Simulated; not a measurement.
# VI3 monolayer in a perpendicular field, part 2 of 3

Aim: how the VI3 monolayer screens a field along its normal, and what the field does to its bands. A positive field points along +c.

Plane-wave DFT, PBE-D3(BJ), built-in PAW (set soft_1); PAW set soft_1.

So far. Step 2 (Relaxing the slab): The lattice constant a goes from 7.232 to 6.878 Å.

## Step 3: Single point, field 0

A sawtooth potential applies the field, turning back in the middle of the vacuum. With the dipole correction the typed value is the field outside the slab. The induced dipole is small, so the SCF threshold is tight.

The cell differs from the one that the last finished run ended in (c 37.598 → 21.179 Å).

Input file input.yaml:

```yaml
crystal:
  lattice:
    - [6.8778834981, 0.0, 0.0]
    - [-3.438941749, 5.9564218336, 0.0]
    - [0.0, 0.0, 21.1788679497]
  atoms:
    - { symbol: I, position: [0.6485248752, 0.0, 0.4249518917], spin: -0.06 }
    - { symbol: I, position: [0.0, 0.6485248752, 0.4249518917], spin: -0.06 }
    - { symbol: I, position: [0.3514751248, 0.3514751248, 0.4249518917], spin: -0.06 }
    - { symbol: V, position: [0.3333333333, 0.6666666667, 0.5], spin: 1.96 }
    - { symbol: V, position: [0.6666666667, 0.3333333333, 0.5], spin: 1.96 }
    - { symbol: I, position: [0.3514751248, 0.0, 0.5750481083], spin: -0.06 }
    - { symbol: I, position: [0.0, 0.3514751248, 0.5750481083], spin: -0.06 }
    - { symbol: I, position: [0.6485248752, 0.6485248752, 0.5750481083], spin: -0.06 }
magnetization:
  spin_polarized: true
kpoints:
  mp_grid: { grid: [6, 6, 1] }
  band_path:
    path: [[0, 0, 0], [0.5, 0, 0], [0.33333333, 0.33333333, 0], [0, 0, 0]]
    npoints: 16
hamiltonian:
  xc: pbe
  dispersion: d3bj
  pseudopotentials: { kind: paw, paw: { folder: soft_1 } }
scf:
  occupations: { method: fermi_dirac, width: 0.02585 }
  convergence: { dr2_threshold: 1.0e-10 }
efield:
  axis: 3
  dipole_correction: true
  ramp_position: 0.97
  ramp_width: 0.06
  amplitude: 0
output:
  dos: { projected: true, e_range: [-6, 5] }
  write_potential: true
  write_density: true
  volumetric_format: npy
  elf: true
```

Run with:

```console
$ dft run input.yaml --threads 4 --pin off --max-ram 6144MiB --backend cpu --events-out ev --progress --plain --runs-dir out
```

Numbers of over 12 decimals in the logs are rounded to 6 here.

Log:

```text
[...]
Crystal: 8 atoms, lattice volume = 867.647 Å³
Basis set: ecut = 420 eV, 17063 PW (Γ)
Bands: 80, of which v1, the nominal top of the filled ones, is band 64 counted from 1 (63 counted from 0)
Symmetry: 6 space group operations
k-points: 7 of 36 (time reversal used)
[...]
Starting moments: Σ|m| = 4.28 μB on 8 of 8 sites
[...]
SCF iter   1: F=—  HF=-50907.879942 eV  |F-HF|=—  |Δ(HF+E_count)|=         —  Δρ=8.29e-3 (↑8.29e-3 ↓5.48e-3)  dr2=1.43e0  dr2_m=2.22e-1  M=4.000 μB ∫|m|=4.775 μB  β_m=1.00  ethr=1.07e-3  p=0.000 e·Å  D=5.44e-14 V/Å  ΔV_dip=-0.00 eV  dr2_dipole=1.15e-10  V_vac-E_F(+/−)=5.30/5.30 eV  ⟨swp⟩=3.9  Hψ=6497  notcnv=0
[...]
efield: sawtooth ramp at fractional position 0.9700 (set: `efield.ramp_position`, or a place that a band, a saddle search or an elastic batch's reference lends), width 0.0600; the density the first Hamiltonian is built on has a dipole p = 0.000 e·Å; the dipole correction subtracts the counter field D = 5.44e-14 V/Å, which shifts the + side's vacuum level by -0.00 eV against the − side's; the planar-averaged density in the ramp window peaks in size at 2.8e-6 e/Å³
[...]
spin=Collinear: Resta preconditioning applied to the charge; magnetization (m = ρ↑ − ρ↓) channel mixes plain (no charge-response kernel on spin).
SCF iter   2: F=—  HF=-50908.327074 eV  |F-HF|=—  |Δ(HF+E_count)|=   4.47e-1  Δρ=3.51e-3 (↑3.51e-3 ↓2.94e-3)  dr2=4.19e-1  dr2_m=4.14e-3  M=4.000 μB ∫|m|=4.962 μB  β_m=1.00  ethr=1.07e-3  p=-0.000 e·Å  D=-8.54e-7 V/Å  ΔV_dip=0.00 eV  dr2_dipole=4.92e-12  V_vac-E_F(+/−)=5.25/5.25 eV  ⟨swp⟩=3.7  Hψ=1897  notcnv=0  defer=8  κ⁻¹=1.0e0(r=1)
density mixer auto → broyden: gapped, with many states about μ (density of states about μ 0.77 of a free-electron gas's, 108 screened modes)
SCF iter   3: F=—  HF=-50908.670923 eV  |F-HF|=—  |Δ(HF+E_count)|=   3.44e-1  Δρ=1.77e-3 (↑1.63e-3 ↓1.77e-3)  dr2=7.37e-2  dr2_m=5.48e-4  M=4.000 μB ∫|m|=5.067 μB  β_m=1.00  ethr=3.28e-4  p=-0.000 e·Å  D=-1.09e-6 V/Å  ΔV_dip=0.00 eV  dr2_dipole=1.69e-10  V_vac-E_F(+/−)=5.22/5.22 eV  ⟨swp⟩=4.3  Hψ=1850  notcnv=0  defer=56  κ⁻¹=5.1e-2(r=2)
[...]
SCF iter  16: F=-50908.850047 eV  HF=-50908.850047 eV  |F-HF|=7.28e-12  |Δ(HF+E_count)|=  1.24e-10  Δρ=2.07e-8 (↑1.99e-8 ↓2.07e-8)  dr2=1.04e-11  dr2_m=1.03e-13  M=4.000 μB ∫|m|=5.070 μB  ethr=1.00e-12  p=-0.000 e·Å  D=-9.71e-10 V/Å  ΔV_dip=0.00 eV  dr2_dipole=1.21e-16  V_vac-E_F(+/−)=5.24/5.24 eV  ⟨swp⟩=14.8  Hψ=5320  notcnv=0
SCF 1 converged in 16 iterations: F = -50908.850047 eV  dr2 = 1.04e-11
[...]
this state was not tested for a lower state beside it, because the mixer in use, unlike msr1, does not test its closes by its own steps (another_mixer; see scf.mixing.algorithm and scf.lower_state_search)
NSCF: frozen V_eff on 49 k-points
efield: sawtooth ramp at fractional position 0.9700 (kept from the solve that this one continues, or follows in the run), width 0.0600; the density the first Hamiltonian is built on has a dipole p = -0.000 e·Å; the dipole correction subtracts the counter field D = -9.71e-10 V/Å, which shifts the + side's vacuum level by +0.00 eV against the − side's; the planar-averaged density in the ramp window peaks in size at 3.0e-6 e/Å³
SCF converged after 16 iterations
Magnetization: 4.0000 μB (66.0000 up, 62.0000 down)
Absolute magnetization: 5.0740 μB (∫|ρ↑−ρ↓|, with the PAW one-centre terms)
[...]
Per-site moments (μB) at R_I (Å): [(-0.059823, 1.130577), (-0.059823, 1.130577), (-0.059823, 1.130577), (1.962793, 1.130577), (1.962793, 1.130577), (-0.059823, 1.130577), (-0.059823, 1.130577), (-0.059823, 1.130577)]
Free energy (F): -50908.850047 eV
[...]
Internal energy: -50908.832686 eV  (E = F + TS)
E sigma→0 (E₀):  -50908.841366 eV
Entropy (-TS):   -0.017361 eV (-2.170 meV/atom)
Fermi energy:    -1.378156 eV
Dipole field:    D = 0.000000 V/Å  (p = 0.000000 e·Å, saw-weighted, corrected)
Work function:   Φ+ = 5.2394 eV   Φ− = 5.2394 eV
Levels:          The Fermi level and band energies are counted from a zero that moves with the ramp; work functions are not
[...]
--- Band table (eV; the first three rows and the last of 14) ---
  k-point 0 ↑: bands = [... 60 lower, -2.0342, -2.0342, -1.8040, -1.5864, -1.5855, -1.5855, -1.3274, -1.3274, ... 12 higher]
  k-point 1 ↑: bands = [... 60 lower, -2.5363, -2.1937, -1.7736, -1.5904, -1.5210, -1.4452, -1.3432, -1.2792, ... 12 higher]
  k-point 2 ↑: bands = [... 60 lower, -2.5757, -2.3123, -1.8225, -1.6016, -1.5292, -1.4287, -1.3127, -1.2070, ... 12 higher]
  k-point 6 ↓: bands = [... 60 lower, -2.5403, -2.5403, 0.0999, 0.0999, 0.2206, 0.4073, 0.6621, 0.6621, ... 12 higher]
```

Wall time 1.7 min (4 threads of Arm Neoverse V2, shared host); peak memory 3.8 GiB; 6.6 min of CPU time.

In the SCF lines HF is the Harris–Foulkes energy and dr2 the Hartree energy of the density residual, in eV; the loop may stop once dr2 is under the threshold and the program's other checks hold. Hψ counts applications of the Hamiltonian.

Numbers from this step:

```
energy at zero smearing           : -50908.8414 eV
site moments                      : -0.05982, -0.05982, -0.05982, 1.963, 1.963, -0.05982, -0.05982, -0.05982 μB
dipole along the normal           : 2.94e-8 e·Å
gap along the path                : 0.07780 eV
ionisation energy, upper face     : 5.283 eV
electron affinity, upper face     : 5.205 eV
gap, the smaller of path and mesh : 0.07780 eV
```

Running mean over a fixed 2.5 Å (it still follows the layers) of the planar mean; the ramp of the sawtooth is left out. The electron's electrostatic potential energy less the Fermi level by z:

z (Å), electron's electrostatic potential energy less the Fermi level (eV) and a bar from the least value:
```
      3.0       5.24 ##############################
      3.5       5.24 ##############################
      4.0       5.24 ##############################
      4.5       5.24 ##############################
      5.0       5.24 ##############################
      5.5       5.23 ##############################
      6.0       5.19 ##############################
      6.5       5.04 #############################
      7.0       4.34 ###########################
      7.5       2.47 #####################
      8.0       0.28 ##############
      8.5      -1.79 #######
      9.0      -3.22 ###
      9.5      -4.10 
     10.0      -3.76 #
     10.5      -3.48 ##
     11.0      -3.58 ##
     11.5      -4.09 
     12.0      -3.64 #
     12.5      -2.37 ######
     13.0      -0.51 ############
     13.5       1.69 ###################
     14.0       3.78 #########################
     14.5       4.90 #############################
     15.0       5.16 ##############################
     15.5       5.22 ##############################
     16.0       5.24 ##############################
     16.5       5.24 ##############################
     17.0       5.24 ##############################
     17.5       5.24 ##############################
     18.0       5.24 ##############################
```

The density of states has structure finer than the step of the table below, so its rows give means over 0.25 eV, whole bins alone (the curve runs from -6 to 2.02 eV). Peaks (eV: height): total -2.550: 31.3, -1.640: 31.9, -1.230: 34.8, -0.240: 25.5, -0.050: 34.0, 0.150: 24.7, 1.690: 32.4; up -2.880: 22.2, -2.530: 23.6, -0.240: 25.5, -0.050: 34.0, 0.070: 22.9, 0.150: 24.7, 1.690: 30.3; down -3.630: 19.8, -2.550: 17.9, -2.500: 24.2, -1.230: 27.5, 1.500: 18.4, 1.720: 24.2, 1.940: 16.6.

The density of states by energy, zero at the Fermi level of the run, which the smearing sets inside the gap; means over each step; values in states/eV a cell:

```tsv
energy (eV)	total	up	down
-5.00	0	0	0
-4.75	3.45	3.45	0
-4.50	4.38	0.933	3.45
-4.25	4.34	3.79	0.556
-4.00	7.19	2.85	4.35
-3.75	14.5	7.31	7.15
-3.50	10.2	4.74	5.44
-3.25	9.84	5.60	4.23
-3.00	7.25	3.18	4.06
-2.75	9.37	5.44	3.93
-2.50	14.5	5.86	8.66
-2.25	11.3	5.88	5.41
-2.00	10.6	4.59	6.01
-1.75	11.6	5.92	5.68
-1.50	11.3	5.37	5.94
-1.25	11.9	4.98	6.94
-1.00	6.17	2.70	3.47
-0.75	1.60	0.594	1.00
-0.50	2.15	2.15	0.00180
-0.25	9.41	9.41	0
0.00	11.0	11.0	0
0.25	3.53	3.53	0
0.50	0	0	0
0.75	0	0	0
1.00	0	0	0
1.25	0	0	0
1.50	8.99	1.93	7.06
1.75	20.6	13.3	7.34
```

Projected DOS per atom over height of the atomic layer and energy from the Fermi level. Layers: I3 V2 I3 from below.

Ten even steps from '0' (0.00 states/eV) to '9' (6.53 states/eV), each cell a mean:
```
090
040
000
000
000
060
030
000
202
202
202
212
212
111
111
202
101
000
000
000
000
000
```
Columns: height of the atomic layer (Å) from 9 to 12.2; rows upwards: energy from the Fermi level (eV) from -5.96 to 1.96.

Projected DOS per atom, spin up over height of the atomic layer and energy from the Fermi level. Layers: I3 V2 I3 from below.

Ten even steps from '_' (0.00 states/eV) to '@' (4.03 states/eV), each cell a mean:
```
..**..
__..__
______
______
______
..@@..
__++__
______
..__..
..__..
..__..
::..::
......
......
......
::__::
..__..
______
______
______
______
______
```
Columns: height of the atomic layer (Å) from 9 to 12.2; rows upwards: energy from the Fermi level (eV) from -5.96 to 1.96.

Projected DOS per atom, spin down over height of the atomic layer and energy from the Fermi level. Layers: I3 V2 I3 from below.

Ten even steps from '_' (0.00 states/eV) to '@' (3.97 states/eV), each cell a mean:
```
__@@__
__++__
______
______
______
______
______
______
..__..
::__::
..__..
::__::
::..::
..__..
..__..
::__::
..__..
______
______
______
______
______
```
Columns: height of the atomic layer (Å) from 9 to 12.2; rows upwards: energy from the Fermi level (eV) from -5.96 to 1.96.

Deep bands are left out, so band numbers here count from the lowest band kept and differ from the log's. Electronic bands along the path, in eV, zero at the Fermi level of the run, which the smearing sets inside the gap; # counts the bands kept:

```tsv
point	up #21	up #22	up #23	up #24	down #15	down #16	down #17	down #18
Γ	-0.21	-0.21	0.05	0.05	-1.23	-1.23	-0.64	-0.64
halfway	-0.14	-0.04	0.04	0.14	-1.52	-1.31	-1.23	-0.86
M	-0.17	-0.06	0.09	0.19	-1.59	-1.46	-1.28	-0.90
halfway	-0.17	-0.06	0.08	0.15	-1.50	-1.50	-1.22	-1.01
K	-0.15	-0.11	0.09	0.09	-1.49	-1.49	-1.16	-1.16
halfway	-0.11	-0.04	0.05	0.14	-1.41	-1.34	-1.24	-0.95
Γ	-0.21	-0.21	0.05	0.05	-1.23	-1.23	-0.64	-0.64
```

Spin density in the ca plane at fractional y = 0.333, with atoms of I and V within 0.2 Å of it.

Ten even steps from '0' (0.0 e/Å³) to '9' (2.0 e/Å³), each cell a mean:
```
00000000000000000000000000000000000000000000
00000000000000000000000000000000000000000000
00000000000000000000000000000000000000000000
00000000000000000000000010000000000000000000
00000000000000000000000252000000000000000000
00000000000000000000001597300000000000000000
00000000000000000000001375200000000000000000
00000000000000000000000022000000000000000000
00000000000000000000000000000000000000000000
00000000000000000000000000000000000000000000
00000000000000000000000000000000000000000000
00000000000000000000000000000000000000000000
00000000000000000000000000000000000000000000
00000000000000000000000000000000000000000000
00000000000000000000000000000000000000000000
00000000000000000000000000000000000000000000
00000000000000000000000000000000000000000000
00000000000000000000000000000000000000000000
```
Columns run along c (16.0 Å, from fractional 0.08 to 0.84 of the cell), rows up along a (6.9 Å). Atoms in or near the plane, at fractional coordinates: I at (0.42, 0.35), V at (0.50, 0.67), I at (0.58, 0.00).

ELF in the ca plane at fractional y = 0.333, with atoms of I and V within 0.2 Å of it. It is the smooth field of the valence electrons, not physical close to the nuclei.

Values, 10 rows by 16 columns, each cell a mean:
```
0.00 0.00 0.00 0.00 0.00 0.01 0.03 0.07 0.12 0.58 0.33 0.68 0.53 0.08 0.00 0.00
0.00 0.00 0.00 0.00 0.00 0.01 0.05 0.14 0.14 0.42 0.66 0.66 0.28 0.02 0.00 0.00
0.00 0.00 0.00 0.00 0.00 0.01 0.04 0.13 0.46 0.41 0.27 0.14 0.02 0.00 0.00 0.00
0.00 0.00 0.00 0.00 0.00 0.01 0.05 0.14 0.54 0.54 0.11 0.03 0.00 0.00 0.00 0.00
0.00 0.00 0.00 0.00 0.01 0.16 0.49 0.60 0.31 0.21 0.14 0.05 0.01 0.00 0.00 0.00
0.00 0.00 0.00 0.00 0.06 0.48 0.71 0.45 0.57 0.12 0.10 0.04 0.01 0.00 0.00 0.00
0.00 0.00 0.00 0.00 0.09 0.57 0.63 0.30 0.56 0.10 0.03 0.02 0.00 0.00 0.00 0.00
0.00 0.00 0.00 0.00 0.05 0.42 0.71 0.52 0.58 0.16 0.31 0.18 0.03 0.00 0.00 0.00
0.00 0.00 0.00 0.00 0.01 0.10 0.41 0.54 0.27 0.51 0.65 0.69 0.29 0.02 0.00 0.00
0.00 0.00 0.00 0.00 0.00 0.00 0.03 0.06 0.10 0.58 0.34 0.67 0.53 0.07 0.00 0.00
```
Columns run along c (16.0 Å, from fractional 0.08 to 0.84 of the cell), rows up along a (6.9 Å). Atoms in or near the plane, at fractional coordinates: I at (0.42, 0.35), V at (0.50, 0.67), I at (0.58, 0.00).

Valence density in the ca plane at fractional y = 0.333, with atoms of I and V within 0.2 Å of it. It is the smooth field of the valence electrons, not physical close to the nuclei.

Ten steps, logarithmic in the rise over the least value, from '0' (0 e/Å³) to '9' (14 e/Å³), each cell a mean:
```
00000000000000000000000012379974210000000000
00000000000000000000000012357753100000000000
00000000000000000000111112233332100000000000
00000000000000000000111343222211000000000000
00000000000000000000113687421100000000000000
00000000000000000000114899621000000000000000
00000000000000000000114798521000000000000000
00000000000000000011122465311100000000000000
00000000000000000122332222111100000000000000
00000000000000001235543211111000000000000000
00000000000000001358874210000000000000000000
00000000000000001369985310000000000000000000
00000000000000001358984210000000000000000000
00000000000000001235653210001000000000000000
00000000000000000122322111112211000000000000
00000000000000000011111001234432100000000000
00000000000000000000000012357753100000000000
00000000000000000000000012479974210000000000
```
Columns run along c (16.0 Å, from fractional 0.08 to 0.84 of the cell), rows up along a (6.9 Å). Atoms in or near the plane, at fractional coordinates: I at (0.42, 0.35), V at (0.50, 0.67), I at (0.58, 0.00).

The gap is 0.08 eV, with the valence edge 5.28 eV and the conduction edge 5.20 eV under the upper vacuum level. Spin-orbit coupling, left out in this run, matters for the bands of elements this heavy.

## Step 4: Atoms held, field 0.1 V/Å

input.yaml: that of step 3 with these lines changed.

```diff
@@ -31,7 +31,6 @@
   dipole_correction: true
-  ramp_position: 0.97
-  ramp_width: 0.06
-  amplitude: 0
+  ramp_position: 0.957
+  ramp_width: 0.0859
+  amplitude: 0.1
 output:
-  dos: { projected: true, e_range: [-6, 5] }
   write_potential: true
@@ -39,2 +38 @@
   volumetric_format: npy
-  elf: true
```

Log:

```text
[...]
Crystal: 8 atoms, lattice volume = 867.647 Å³
Basis set: ecut = 420 eV, 17063 PW (Γ)
Bands: 80, of which v1, the nominal top of the filled ones, is band 64 counted from 1 (63 counted from 0)
Symmetry: 6 space group operations
k-points: 7 of 36 (time reversal used)
[...]
Starting moments: Σ|m| = 4.28 μB on 8 of 8 sites
[...]
k-point 1 ↑: bands = [... 60 lower, -2.5365, -2.1940, -1.7740, -1.5907, -1.5214, -1.4455, -1.3435, -1.2794, ... 12 higher]
  k-point 2 ↑: bands = [... 60 lower, -2.5760, -2.3127, -1.8228, -1.6019, -1.5295, -1.4290, -1.3129, -1.2073, ... 12 higher]
  k-point 6 ↓: bands = [... 60 lower, -2.5406, -2.5406, 0.0995, 0.0995, 0.2203, 0.4070, 0.6618, 0.6618, ... 12 higher]
[key lines of the parts left out:]
SCF converged after 16 iterations
Magnetization: 4.0000 μB (66.0000 up, 62.0000 down)
Free energy (F): -50908.856259 eV
Fermi energy:    -1.378446 eV
Dipole field:    D = 0.025911 V/Å  (p = 0.124241 e·Å, saw-weighted, corrected)
```

It took 1.7 min on 4 threads; peak memory 3.7 GiB.

The dipole is 0.124 e·Å, and the gap 0.078 eV.

(Continued in part 3 of 3.)

[Logs are printed without paths, hosts, clocks, repeated set-up lines and the standing remarks that a program may print on its own settings, such as how far it seeks lower states.]

[Hosts, paths, dates, database ids (printed as entryN), source tags and the programs' standing remarks are cut or masked in the printed files.]

[Maps of the electrostatic potential energy from the program leave out the sawtooth potential of an applied field or a dipole correction, so their vacuum need not be flat; planar profiles and work functions include it.]
